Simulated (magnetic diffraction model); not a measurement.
# SrCe below its ordering temperature

Space group Pm-3m (no. 221), a = 4.3680 Å.

| site | atom | x | y | z |
| --- | --- | --- | --- | --- |
| 1b | Ce | 1/2 | 1/2 | 1/2 |
| 1a | Sr | 0 | 0 | 0 |

The compound is invented for this exercise: a known structure type with other elements, its cell scaled to their sizes and not relaxed.

Only Ce is taken to order (form factors of Ce3+); orders and moment sizes are assumed, and not adapted to the symmetry. Radiation: neutrons of λ = 2.0775 Å, 2° to 100°; isotropic B of 0.41 Å² (Ce) and 0.44 Å² (Sr). The intensities are simulated: I ∝ L Σ (|F_N|² + |F_M⊥|²) for unpolarised neutrons, with F_M = 2.695 fm/μB × Σ f(s) S exp(2πi Q·r) exp(−B s²) at Q = H ± k (one set where k and −k are equivalent), only the part normal to Q counting and L = 1/(sin²θ cos θ). For a modulated order the moment at position r is S exp(−2πi k·r) + c.c., with S = m/2 for a sine wave of amplitude m and S = m(u + iv)/2 for moments turning in a plane, u and v being orthogonal unit vectors in it; the phase factor of the sum at Q = H + k is then exp(2πi H·r). Form factors are spin-only for 3d ions and dipole or tabulated for f ions, scattering lengths are Sears's of 1992, and absorption is left out. A label names one of the reflections at its angle. The strongest nuclear line in the range is 100, and lines under 0.2 are left out.

Above the ordering temperature:

| 2θ (°) | index | I |
| --- | --- | --- |
| 27.52 | (1 0 0) | 3.3 |
| 39.30 | (1 1 0) | 100.0 |
| 48.65 | (1 1 1) | 1.5 |
| 56.80 | (2 0 0) | 26.2 |
| 64.25 | (2 1 0) | 2.9 |
| 71.25 | (2 1 1) | 73.8 |
| 84.54 | (2 2 0) | 29.8 |
| 91.03 | (3 0 0) | 2.3 |
| 97.53 | (3 1 0) | 52.2 |

Below it (cell unchanged):

```tsv
2θ (°)	I
9.09	16.6
18.24	4.0
27.52	3.3
29.04	3.4
33.22	3.0
36.97	0.9
39.30	100.0
40.43	1.6
43.65	1.5
46.70	2.3
48.65	1.5
55.06	2.3
56.80	26.2
57.66	0.7
60.18	0.7
62.64	0.8
64.25	2.9
65.05	1.0
67.41	1.2
69.73	0.6
71.25	73.8
74.27	0.7
76.50	1.3
80.91	0.5
83.09	0.8
84.54	29.8
85.26	0.8
87.43	0.3
91.03	2.3
91.75	0.6
93.91	0.6
96.08	0.2
97.53	52.2
98.26	0.4
```

**Question.** Check that the new lines index with k = (0 1/3 0), then choose among these models:
A. moments turning in the plane of [010] and [001], 1.5 μB on Ce
B. a sine wave with moments along [100] (amplitudes given), 1.5 μB on Ce
C. moments turning in the plane of [100] and [010], 1.5 μB on Ce
D. moments turning in the plane of [100] and [001], 1.5 μB on Ce

The new lines index as (0 1/3 0) at 9.09°, (0 2/3 0) at 18.24°, (1 1/3 0) at 29.04° and (1 2/3 0) at 33.22°, that is as H ± k with k = (0 1/3 0), one of 3 inequivalent arms of its star (k and −k counted as one), which a powder can't tell apart. Satellites come in pairs about each point of the reciprocal lattice.

Magnetic intensity, observed (below minus above) and for each model:

| 2θ (°) | index | observed | A | B | C | D |
| --- | --- | --- | --- | --- | --- | --- |
| 9.09 | (0 1/3 0) | 16.6 | 8.3 | 8.3 | 8.3 | 16.6 |
| 18.24 | (0 2/3 0) | 4.0 | 2.0 | 2.0 | 2.0 | 4.0 |
| 29.04 | (1 1/3 0) | 3.4 | 4.4 | 1.7 | 4.4 | 3.4 |
| 33.22 | (1 2/3 0) | 3.0 | 3.1 | 1.5 | 3.1 | 3.0 |
| 40.43 | (1 1/3 1) | 1.6 | 2.2 | 0.8 | 2.2 | 1.6 |
| 43.65 | (1 2/3 1) | 1.5 | 1.8 | 0.7 | 1.8 | 1.5 |
| 46.70 | (1 4/3 0) | 2.3 | 1.5 | 1.1 | 1.5 | 2.3 |
| 55.06 | (1 5/3 0) | 2.3 | 1.8 | 1.2 | 1.8 | 2.3 |

Model D matches.

The structure used: k = (0 1/3 0), moments turning in the plane of [100] and [001], 1.5 μB on Ce.

[Logs are printed without paths, hosts, clocks, repeated set-up lines and the standing remarks that a program may print on its own settings, such as how far it seeks lower states.]
